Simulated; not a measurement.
# What BeSe (model cell, started as CsCl type) distorts into, part 2 of 3

Wanted: the energy along a soft mode of BeSe (model cell, started as CsCl type) and the structure at the end.

DFT PBEsol, scalar-relativistic, plane waves, PAW; PAW set soft_1.

So far, highest frequency on the path or at a solved wavevector (cm⁻¹): step 2 (the dispersion) 169. Also lowest frequency on the path (cm⁻¹): step 2 -295.

The structure was built from a prototype and need not be the compound's stable phase.

**4. The mode frozen in, largest atomic shift 0.6 Å**

The atoms are moved along the unstable eigenvector, the largest shift by 0.6 Å, with the cell fixed.

input.yaml reads:

```yaml
crystal:
  lattice:
    - [-3.0656535084, 0.0, 0.0]
    - [0.0, -3.0656535084, -3.0656535084]
    - [0.0, -3.0656535084, 3.0656535084]
  atoms:
    - { symbol: Be, position: [0.1957168344, 0.5, 0.5] }
    - { symbol: Be, position: [-0.1957168344, 0.0, 0.0] }
    - { symbol: Se, position: [0.5, 0.0, 0.5] }
    - { symbol: Se, position: [0.5, 0.5, 0.0] }
kpoints:
  mp_grid: { grid: [14, 10, 10] }
hamiltonian:
  xc: pbesol
  pseudopotentials: { kind: paw, paw: { folder: soft_1 }, xc_functional: pbe }
scf:
  occupations: { method: methfessel_paxton, width: 0.2 }
output:
  forces: true
  stress: true
  eigenvalues: true
```

The run is started by

```bash
$ dft run input.yaml --threads 4 --pin off --max-ram 10240MiB --backend cpu --events-out ev --progress --plain --runs-dir out
```

Numbers of over 12 decimals in the logs are rounded to 6 here.

Log:

```text
[...]
Crystal: 4 atoms, lattice volume = 57.623 Å³
Basis set: ecut = 420 eV, 1139 PW (Γ), exchange–correlation on 48×60×60 points (8 copies of the dense FFT grid, shifted against one another)
Bands: 22, of which v1, the nominal top of the filled ones, is band 18 counted from 1 (17 counted from 0)
Symmetry: 16 space group operations
[...]
k-points: 168 of 1400
[...]
--- Band table (eV; the first three rows and the last of 168) ---
  k-point 0: bands = [... 14 lower, 8.1612, 8.4415, 8.4415, 9.7003, 11.3261, 11.9137, 13.7860, 15.2329]
  k-point 1: bands = [... 14 lower, 8.0920, 8.1721, 8.3702, 9.7926, 11.5755, 11.8490, 14.0510, 15.6421]
  k-point 2: bands = [... 14 lower, 7.3495, 7.5147, 8.8963, 10.1335, 11.5237, 12.1724, 14.8414, 16.5635]
  k-point 167: bands = [... 14 lower, 4.0915, 4.0915, 8.5772, 8.5772, 11.6100, 11.6100, 16.8680, 16.8680]
[key lines of the parts left out:]
SCF converged after 7 iterations
Free energy (F): -11027.895691 eV
Fermi energy:    10.299141 eV
P = ⅓ Tr σ = 6.6868 GPa (66.868 kbar)
```

The job ended after 3 s (4 threads of Intel Xeon Platinum 8488C (Sapphire Rapids), shared host; peak memory 0.51 GiB).

This step gave:

```yaml
pressure: 6.687 GPa
energy_from_the_undistorted_cell: -149.1 meV/atom
```

The energy, extrapolated to zero smearing, is -149.07 meV/atom against the undistorted cell.

The run ends at a pressure of 6.69 GPa, with forces up to 0.55 eV/Å.

**5. Energy along the mode, all amplitudes (two of the runs are shown above)**

An imaginary frequency means negative curvature, so the energy should fall and then rise again as anharmonic terms take over.

Numbers from this step:

```yaml
depth_at_the_lowest_point_sampled: 149.1 meV/atom
largest_atomic_shift_at_that_point: 0.6 Å
```

The energy from the parent by largest atomic shift:

```
largest atomic shift (Å)  energy from the parent (meV/atom)
                   0.000                                  0
                   0.040                              -1.11
                   0.080                              -4.38
                   0.140                              -13.0
                   0.220                              -30.8
                   0.320                              -60.0
                   0.450                               -103
                   0.600                               -149
```

Displacement at unit largest shift by atom:

```
atom  x (Å)  y (Å)  z (Å)  size
 Be1  -1.00   0.00   0.00  1.00
 Be2   1.00   0.00   0.00  1.00
 Se3   0.00   0.00   0.00  0.00
 Se4   0.00   0.00   0.00  0.00
```

The lowest of the steps tried is the last one, at 0.6 Å, 149 meV/atom below the parent; the bottom of the well need not coincide with a step.

**6. Relaxation from the frozen mode**

Starting from the lowest point found, all atoms and the cell are let go, so that strain and other modes of the same symmetry can join in.

Changes to input.yaml since step 4:

```diff
@@ -21 +21,10 @@
   eigenvalues: true
+  write_density: true
+  write_potential: true
+  elf: true
+  volumetric_format: npy
+relax:
+  adjacent_minimum: "off"
+  f_tol: 0.002
+  max_steps: 120
+  cell: { stress_tol: 0.03 }
```

Log:

```text
[...]
Crystal: 4 atoms, lattice volume = 57.623 Å³
Basis set: ecut = 420 eV, 1139 PW (Γ), exchange–correlation on 48×60×60 points (8 copies of the dense FFT grid, shifted against one another)
Bands: 22, of which v1, the nominal top of the filled ones, is band 18 counted from 1 (17 counted from 0)
Symmetry: 16 space group operations
[...]
k-points: 168 of 1400
[...]
SCF iter   1: F=—  HF=-11028.013583 eV  |F-HF|=—  |Δ(HF+E_count)|=         —  Δρ=3.00e-2  dr2=4.07e-1  ethr=3.10e-3  ⟨swp⟩=6.4  Hψ=16467  notcnv=0
[...]
SCF iter   7: F=-11027.895691 eV  HF=-11027.895691 eV  |F-HF|=4.53e-9  |Δ(HF+E_count)|=   1.18e-7  S|Δr|=    0.00e0  Δρ=6.49e-6  dr2=1.89e-8  ethr=2.78e-10  ⟨swp⟩=9.0  Hψ=27338  notcnv=0
SCF 1 converged in 7 iterations: F = -11027.895691 eV  dr2 = 1.89e-8
[...]
relax step   1: F+E_penalty+E_count = -11027.89569140 eV  Δ(F+E_penalty+E_count) = +0.000e0 eV  max|allowed force component| = 5.534e-1 eV/Å  Δτ_max = 0.0000 Å  P = +6.687 GPa  Ω = 57.623 Å³  (7 SCF iters, dr2 threshold 1.00e-7 eV, accepted)
Crystal: 4 atoms, lattice volume = 63.587 Å³
Basis set: ecut = 420 eV, 1243 PW (Γ), exchange–correlation on 48×60×60 points (8 copies of the dense FFT grid, shifted against one another)
[...]
SCF iter   7: F=-11028.231075 eV  HF=-11028.231075 eV  |F-HF|=3.81e-9  |Δ(HF+E_count)|=   3.52e-8  S|Δr|=    0.00e0  Δρ=4.83e-6  dr2=1.03e-8  ethr=1.11e-9  ⟨swp⟩=10.7  Hψ=29810  notcnv=0
SCF 2 converged in 7 iterations: F = -11028.231075 eV  dr2 = 1.03e-8
  Residual-converged pass: ⟨swp⟩=1.0  Hψ=4368  notcnv=0  max |occ|·‖R‖ = 7.1e-9 eV (tolerance 1.0e-8 eV)  dr2=1.03e-8  dr2_onsite=4.69e-10  max |Δocc| = 1.0e-10
relax step   2: F+E_penalty+E_count = -11028.23107509 eV  Δ(F+E_penalty+E_count) = -3.354e-1 eV  max|allowed force component| = 6.381e-1 eV/Å  Δτ_max = 0.1470 Å  P = +1.149 GPa  Ω = 63.587 Å³  energy of the carried Pulay correction = -7.574e-4 eV  (7 SCF iters, dr2 threshold 4.00e-7 eV, accepted)
Crystal: 4 atoms, lattice volume = 69.037 Å³
Basis set: ecut = 420 eV, 1379 PW (Γ), exchange–correlation on 48×60×60 points (8 copies of the dense FFT grid, shifted against one another)
[...]
SCF iter   7: F=-11028.504638 eV  HF=-11028.504638 eV  |F-HF|=3.13e-9  |Δ(HF+E_count)|=   8.30e-8  S|Δr|=    0.00e0  Δρ=5.98e-6  dr2=2.42e-8  ethr=1.11e-9  ⟨swp⟩=11.9  Hψ=35104  notcnv=0
SCF 3 converged in 7 iterations: F = -11028.504638 eV  dr2 = 2.42e-8
[...]
relax step   3: F+E_penalty+E_count = -11028.50463769 eV  Δ(F+E_penalty+E_count) = -2.736e-1 eV  max|allowed force component| = 5.056e-1 eV/Å  Δτ_max = 0.1957 Å  P = -0.762 GPa  Ω = 69.037 Å³  energy of the carried Pulay correction = -1.388e-3 eV  (7 SCF iters, dr2 threshold 4.00e-7 eV, accepted)
[... from here on, the SCF cycles and remarks between the steps are left out ...]
relax step   4: F+E_penalty+E_count = -11028.69439246 eV  Δ(F+E_penalty+E_count) = -1.898e-1 eV  max|allowed force component| = 2.984e-1 eV/Å  Δτ_max = 0.1476 Å  P = -0.290 GPa  Ω = 72.622 Å³  energy of the carried Pulay correction = -1.774e-3 eV  (7 SCF iters, dr2 threshold 4.00e-7 eV, accepted)
relax step   5: F+E_penalty+E_count = -11028.80649059 eV  Δ(F+E_penalty+E_count) = -1.121e-1 eV  max|allowed force component| = 1.344e-1 eV/Å  Δτ_max = 0.1021 Å  P = +0.835 GPa  Ω = 75.179 Å³  energy of the carried Pulay correction = -2.037e-3 eV  (7 SCF iters, dr2 threshold 4.00e-7 eV, accepted)
relax step   6: F+E_penalty+E_count = -11028.86002968 eV  Δ(F+E_penalty+E_count) = -5.354e-2 eV  max|allowed force component| = 4.291e-2 eV/Å  Δτ_max = 0.1256 Å  P = -0.883 GPa  Ω = 80.229 Å³  energy of the carried Pulay correction = -2.528e-3 eV  (6 SCF iters, dr2 threshold 4.00e-7 eV, accepted)
relax step   7: F+E_penalty+E_count = -11028.87448413 eV  Δ(F+E_penalty+E_count) = -1.445e-2 eV  max|allowed force component| = 5.058e-3 eV/Å  Δτ_max = 0.0307 Å  P = +0.061 GPa  Ω = 81.330 Å³  energy of the carried Pulay correction = -2.630e-3 eV  (5 SCF iters, dr2 threshold 4.00e-7 eV, accepted)
relax step   8: F+E_penalty+E_count = -11028.87486179 eV  Δ(F+E_penalty+E_count) = -3.777e-4 eV  max|allowed force component| = 1.273e-4 eV/Å  Δτ_max = 0.0045 Å  P = +0.011 GPa  Ω = 81.061 Å³  energy of the carried Pulay correction = -2.605e-3 eV  (4 SCF iters, dr2 threshold 1.26e-7 eV, accepted)
relax step   9: F+E_penalty+E_count = -11028.92444711 eV  Δ(F+E_penalty+E_count) = -4.959e-2 eV  max|allowed force component| = 4.135e-4 eV/Å  Δτ_max = 0.0000 Å  P = +0.856 GPa  Ω = 81.061 Å³  stress off target by 1.95e0 GPa  SCF on the basis re-selected at this cell (its energy is not comparable with the rows above)  (8 SCF iters)
relax step  10: F+E_penalty+E_count = -11028.95050904 eV  Δ(F+E_penalty+E_count) = -2.606e-2 eV  max|allowed force component| = 5.167e-2 eV/Å  Δτ_max = 0.0361 Å  P = +0.392 GPa  Ω = 84.015 Å³  energy of the carried Pulay correction = -2.152e-4 eV  (5 SCF iters, dr2 threshold 4.00e-7 eV, accepted)
relax step  11: F+E_penalty+E_count = -11028.97053996 eV  Δ(F+E_penalty+E_count) = -2.003e-2 eV  max|allowed force component| = 1.119e-2 eV/Å  Δτ_max = 0.0565 Å  P = +0.119 GPa  Ω = 87.570 Å³  energy of the carried Pulay correction = -5.565e-4 eV  (5 SCF iters, dr2 threshold 4.00e-7 eV, accepted)
relax step  12: F+E_penalty+E_count = -11028.97729404 eV  Δ(F+E_penalty+E_count) = -6.754e-3 eV  max|allowed force component| = 2.383e-2 eV/Å  Δτ_max = 0.0003 Å  P = +0.114 GPa  Ω = 90.631 Å³  energy of the carried Pulay correction = -9.389e-4 eV  (4 SCF iters, dr2 threshold 4.00e-7 eV, accepted)
relax step  13: F+E_penalty+E_count = -11028.97927516 eV  Δ(F+E_penalty+E_count) = -1.981e-3 eV  max|allowed force component| = 4.414e-3 eV/Å  Δτ_max = 0.0334 Å  P = -0.054 GPa  Ω = 92.641 Å³  energy of the carried Pulay correction = -1.221e-3 eV  (5 SCF iters, dr2 threshold 5.81e-8 eV, accepted)
relax step  14: F+E_penalty+E_count = -11028.97933116 eV  Δ(F+E_penalty+E_count) = -5.600e-5 eV  max|allowed force component| = 5.862e-4 eV/Å  Δτ_max = 0.0064 Å  P = +0.008 GPa  Ω = 92.999 Å³  energy of the carried Pulay correction = -1.270e-3 eV  (5 SCF iters, dr2 threshold 2.36e-8 eV, accepted)
relax step  15: F+E_penalty+E_count = -11028.98199585 eV  Δ(F+E_penalty+E_count) = -2.665e-3 eV  max|allowed force component| = 7.637e-4 eV/Å  Δτ_max = 0.0000 Å  P = +0.041 GPa  Ω = 92.999 Å³  stress off target by 1.06e-1 GPa  SCF on the basis re-selected at this cell (its energy is not comparable with the rows above)  (8 SCF iters)
relax step  16: F+E_penalty+E_count = -11028.98246536 eV  Δ(F+E_penalty+E_count) = -4.695e-4 eV  max|allowed force component| = 1.524e-3 eV/Å  Δτ_max = 0.0093 Å  P = +0.020 GPa  Ω = 94.122 Å³  energy of the carried Pulay correction = -6.491e-5 eV  (5 SCF iters, dr2 threshold 2.79e-8 eV, accepted)
relax step  17: F+E_penalty+E_count = -11028.98262709 eV  Δ(F+E_penalty+E_count) = -1.617e-4 eV  max|allowed force component| = 1.602e-3 eV/Å  Δτ_max = 0.0051 Å  P = +0.005 GPa  Ω = 95.235 Å³  energy of the carried Pulay correction = -1.352e-4 eV  (5 SCF iters, dr2 threshold 8.65e-9 eV, accepted)
relax step  18: F+E_penalty+E_count = -11028.98262860 eV  Δ(F+E_penalty+E_count) = -1.504e-6 eV  max|allowed force component| = 7.175e-4 eV/Å  Δτ_max = 0.0002 Å  P = +0.001 GPa  Ω = 95.624 Å³  energy of the carried Pulay correction = -1.612e-4 eV  (6 SCF iters, accepted)
relax step  19: F+E_penalty+E_count = -11028.98262423 eV  Δ(F+E_penalty+E_count) = +4.364e-6 eV  max|allowed force component| = 1.776e-4 eV/Å  Δτ_max = 0.0007 Å  P = +0.000 GPa  Ω = 95.720 Å³  energy of the carried Pulay correction = -1.678e-4 eV  (6 SCF iters, accepted)
Basis set: ecut = 420 eV, 1863 PW (Γ), exchange–correlation on 64×64×64 points (8 copies of the dense FFT grid, shifted against one another)
[...]
SCF iter   7: F=-11028.982784 eV  HF=-11028.982784 eV  |F-HF|=3.64e-12  |Δ(HF+E_count)|=  1.84e-10  S|Δr|=    0.00e0  Δρ=4.30e-8  dr2=1.33e-12  ethr=1.00e-12  ⟨swp⟩=6.0  Hψ=15679  notcnv=0
SCF 20 converged in 7 iterations: F = -11028.982784 eV  dr2 = 1.33e-12
relax step  20: F+E_penalty+E_count = -11028.98278353 eV  Δ(F+E_penalty+E_count) = -1.593e-4 eV  max|allowed force component| = 1.858e-4 eV/Å  Δτ_max = 0.0000 Å  P = -0.002 GPa  Ω = 95.720 Å³  stress off target by 2.10e-3 GPa  SCF on the basis re-selected at this cell (its energy is not comparable with the rows above)  (7 SCF iters)
[...]
SCF converged after 7 iterations
[...]
Free energy (F): -11028.982784 eV
[...]
Internal energy: -11028.977373 eV  (E = F + TS)
E sigma→0 (E₀):  -11028.981431 eV
Entropy (-TS):   -0.005411 eV (-1.353 meV/atom)
Fermi energy:    4.053752 eV
[...]
--- Forces (eV/Å), atoms counted from 1 ---
  atom   1  Be     0.00018582    -0.00000000    -0.00000000
  atom   2  Be    -0.00018582     0.00000000     0.00000000
  atom   3  Se    -0.00000000    -0.00000000     0.00000000
  atom   4  Se     0.00000000     0.00000000    -0.00000000
  max |Σ_I F_I| component: 8.67e-19 eV/Å
--- Stress (GPa, compression-positive) ---
       -0.000716      -0.000000       0.000000
       -0.000000      -0.002097      -0.000000
        0.000000      -0.000000      -0.002097
  P = ⅓ Tr σ = -0.0016 GPa (-0.016 kbar)
--- Band table (eV; the first three rows and the last of 168) ---
  k-point 0: bands = [... 14 lower, 0.8067, 2.3179, 2.3179, 3.6061, 3.7666, 5.7924, 7.9217, 9.0890]
  k-point 1: bands = [... 14 lower, 0.8643, 2.1195, 2.1260, 3.6939, 3.7714, 5.9968, 7.9526, 8.9960]
  k-point 2: bands = [... 14 lower, 1.0352, 1.6349, 1.6481, 3.4666, 4.2619, 6.4537, 8.0186, 9.0861]
  k-point 167: bands = [... 14 lower, 1.8606, 1.8606, 4.4238, 4.4238, 4.9451, 4.9451, 8.1857, 8.1857]
--- Relaxed structure (17 steps of the walk, 17 accepted, 3 SCFs on fresh bases) ---
  F+E_penalty+E_count = -11028.98278353 eV   max|allowed force component| = 1.858e-4 eV/Å   (the final SCF, on the basis selected at the relaxed cell)
  cell:  # Å, volume = 95.7205 Å³
    - [-4.568581, 0, 0]
    - [0, -3.236658, -3.236658]
    - [0, -3.236658, 3.236658]
  atoms:
    - { symbol: Be, position: [0.462637, 0.500000, 0.500000] }
    - { symbol: Be, position: [-0.462637, 0, 0] }
    - { symbol: Se, position: [0.5, 0.0, 0.500000] }
    - { symbol: Se, position: [0.5, 0.500000, 0.0] }
```

Wall time 84 s (4 threads); peak memory 0.68 GiB; 5.2 min of CPU time.

The steps of the relaxation:

```
step  energy less that of the first step (eV)  largest force component (eV/Å)  pressure (GPa)  volume (Å³)
   1                                   0.0000                          0.5534            6.69        57.62
   2                                  -0.3354                          0.6381            1.15        63.59
   3                                  -0.6089                          0.5056           -0.76        69.04
   4                                  -0.7987                          0.2984           -0.29        72.62
   5                                  -0.9108                          0.1344            0.83        75.18
   6                                  -0.9643                          0.0429           -0.88        80.23
   7                                  -0.9788                          0.0051            0.06        81.33
   8                                  -0.9792                          0.0001            0.01        81.06
  9*                                  -1.0288                          0.0004            0.86        81.06
  10                                  -1.0548                          0.0517            0.39        84.02
  11                                  -1.0748                          0.0112            0.12        87.57
  12                                  -1.0816                          0.0238            0.11        90.63
  13                                  -1.0836                          0.0044           -0.05        92.64
  14                                  -1.0836                          0.0006            0.01        93.00
 15*                                  -1.0863                          0.0008            0.04        93.00
  16                                  -1.0868                          0.0015            0.02        94.12
  17                                  -1.0869                          0.0016            0.01        95.24
  18                                  -1.0869                          0.0007            0.00        95.62
  19                                  -1.0869                          0.0002            0.00        95.72
 20*                                  -1.0871                          0.0002            0.00        95.72
```

Relaxation steps marked * repeat the geometry before them on a plane-wave basis chosen anew for their cell, so energy and pressure can jump there.

Forces are held to the 16 operations that the run works with; a distortion that breaks them can't arise in this run.

```
     cell as run  before  after   change
           a (Å)   3.066  4.569  +49.0 %
           b (Å)   4.335  4.577   +5.6 %
           c (Å)   4.335  4.577   +5.6 %
volume (Å³/atom)   14.41  23.93  +66.1 %
```

The atoms that moved most (Å, as changes of fractional coordinates times the final cell):

```
atom      dx     dy     dz  length
 Be1  -1.219  0.000  0.000   1.219
 Be2   1.219  0.000  0.000   1.219
```

Final coordinates:

```xyz
4
Lattice="-4.5686 0.0000 0.0000 0.0000 -3.2367 -3.2367 0.0000 -3.2367 3.2367" Properties=species:S:1:pos:R:3 pbc="T T T"
Be   -2.1136   -3.2367    0.0000
Be    2.1136    0.0000    0.0000
Se   -2.2843   -1.6183    1.6183
Se   -2.2843   -1.6183   -1.6183
```

Numbers from this step:

- pressure: -0.001637 GPa
- volume per atom: 23.93 Å³

ELF in the bc plane at fractional x = 0.500, with atoms of Be and Se within 0.2 Å of it. It is the smooth field of the valence electrons, not physical close to the nuclei.

Values, 14 rows by 14 columns, each cell a mean:
```
0.03 0.16 0.53 0.73 0.77 0.68 0.35 0.24 0.49 0.74 0.77 0.67 0.38 0.08
0.40 0.37 0.37 0.49 0.64 0.72 0.66 0.63 0.69 0.70 0.59 0.42 0.36 0.38
0.75 0.59 0.32 0.23 0.40 0.65 0.78 0.80 0.74 0.56 0.32 0.23 0.42 0.67
0.80 0.72 0.49 0.23 0.23 0.47 0.73 0.79 0.65 0.35 0.20 0.32 0.59 0.77
0.74 0.73 0.67 0.46 0.33 0.37 0.54 0.60 0.47 0.33 0.35 0.56 0.70 0.74
0.39 0.57 0.74 0.72 0.59 0.37 0.15 0.12 0.21 0.47 0.65 0.74 0.69 0.49
0.11 0.39 0.74 0.80 0.75 0.41 0.03 0.00 0.12 0.60 0.79 0.80 0.63 0.24
0.23 0.47 0.74 0.77 0.68 0.39 0.07 0.03 0.15 0.54 0.73 0.78 0.66 0.35
0.64 0.70 0.71 0.58 0.42 0.36 0.39 0.41 0.37 0.37 0.47 0.65 0.72 0.68
0.80 0.74 0.56 0.30 0.24 0.42 0.68 0.75 0.59 0.33 0.23 0.40 0.64 0.77
0.79 0.66 0.37 0.19 0.30 0.58 0.77 0.80 0.72 0.46 0.23 0.23 0.49 0.73
0.59 0.47 0.33 0.37 0.56 0.71 0.74 0.74 0.74 0.67 0.49 0.32 0.37 0.53
0.12 0.22 0.47 0.66 0.74 0.70 0.47 0.39 0.57 0.73 0.72 0.59 0.37 0.16
0.00 0.12 0.59 0.79 0.80 0.64 0.23 0.11 0.39 0.74 0.80 0.75 0.40 0.03
```
Columns run along b (4.6 Å), rows up along c (4.6 Å). Atoms in or near the plane, at fractional coordinates: Be at (0.50, 0.50), Be at (0.00, 0.00), Se at (0.00, 0.50), Se at (0.50, 0.00).

Valence density in the bc plane at fractional x = 0.500, with atoms of Be and Se within 0.2 Å of it. It is the smooth field of the valence electrons, not physical close to the nuclei.

Values in e/Å³, 14 rows by 14 columns, each cell a mean:
```
 0  0  0  0  1  2 14 22  7  1  1  0  0  0
 0  0  0  0  0  1  2  3  2  1  0  0  0  0
 0  0  0  0  0  0  1  1  1  0  0  0  0  0
 1  0  0  0  0  0  0  0  0  0  0  0  0  1
 2  1  1  0  0  0  0  0  0  0  0  0  1  1
12  4  1  0  0  0  0  0  0  0  0  1  2  7
42 13  1  1  0  0  0  0  0  0  0  1  3 22
25  8  1  1  0  0  0  0  0  0  0  1  2 14
 3  1  1  0  0  0  0  0  0  0  0  0  1  2
 1  1  0  0  0  0  0  0  0  0  0  0  0  1
 0  0  0  0  0  0  1  1  0  0  0  0  0  0
 0  0  0  0  0  1  1  1  1  1  0  0  0  0
 0  0  0  0  1  1  8 13  4  1  0  0  0  0
 0  0  0  0  1  3 25 42 12  2  1  0  0  0
```
Columns run along b (4.6 Å), rows up along c (4.6 Å). Atoms in or near the plane, at fractional coordinates: Be at (0.50, 0.50), Be at (0.00, 0.00), Se at (0.00, 0.50), Se at (0.50, 0.00).

Electrostatic potential energy in the bc plane at fractional x = 0.500, with atoms of Be and Se within 0.2 Å of it. With pseudopotentials it is smooth inside the atoms' cores, unlike the true potential.

Values in eV, 14 rows by 14 columns, each cell a mean:
```
-31 -22  -5   0  -7 -13   3   6  -3 -13  -3   0 -11 -27
-15  -8   0   3  -1 -12 -12 -10 -13  -8   1   2  -3 -11
 -1   1   3   5   4  -1  -8 -10  -6   1   4   5   2   0
 -5  -2   3   5   5   3   0   0   1   4   5   4   1  -3
-13 -12  -4   3   3   0  -5  -8  -3   2   4   1  -8 -13
  2  -8 -13  -1   1  -8 -23 -27 -17  -3   1  -6 -13  -3
  9   1 -14  -4  -1 -15 -32 -33 -27  -8   0 -10 -10   6
  7  -3 -14  -2  -1 -11 -28 -32 -23  -5   0  -8 -12   3
-11 -14  -8   2   2  -2 -11 -15  -8   0   3  -1 -12 -13
 -9  -5   1   5   5   2  -1  -1   1   3   5   4  -1  -7
 -1   1   4   5   5   2  -2  -4  -1   3   5   5   3   0
 -8  -3   2   4   1  -8 -14 -14 -13  -4   3   3   0  -5
-27 -17  -3   1  -5 -14  -3   1  -8 -12  -2   1  -8 -22
-33 -27  -8  -1  -9 -11   7   9   2 -13  -5  -1 -15 -31
```
Columns run along b (4.6 Å; values clipped at the 3rd and 97th percentile), rows up along c (4.6 Å). Atoms in or near the plane, at fractional coordinates: Be at (0.50, 0.50), Be at (0.00, 0.00), Se at (0.00, 0.50), Se at (0.50, 0.00).

The distorted start has space group P4/nmm; the relaxation ends in P4/nmm.

[end of part 2 of 3]

[Logs are printed without paths, hosts, clocks, repeated set-up lines and the standing remarks that a program may print on its own settings, such as how far it seeks lower states.]

[Hosts, paths, dates, database ids (printed as entryN), source tags and the programs' standing remarks are cut or masked in the printed files.]
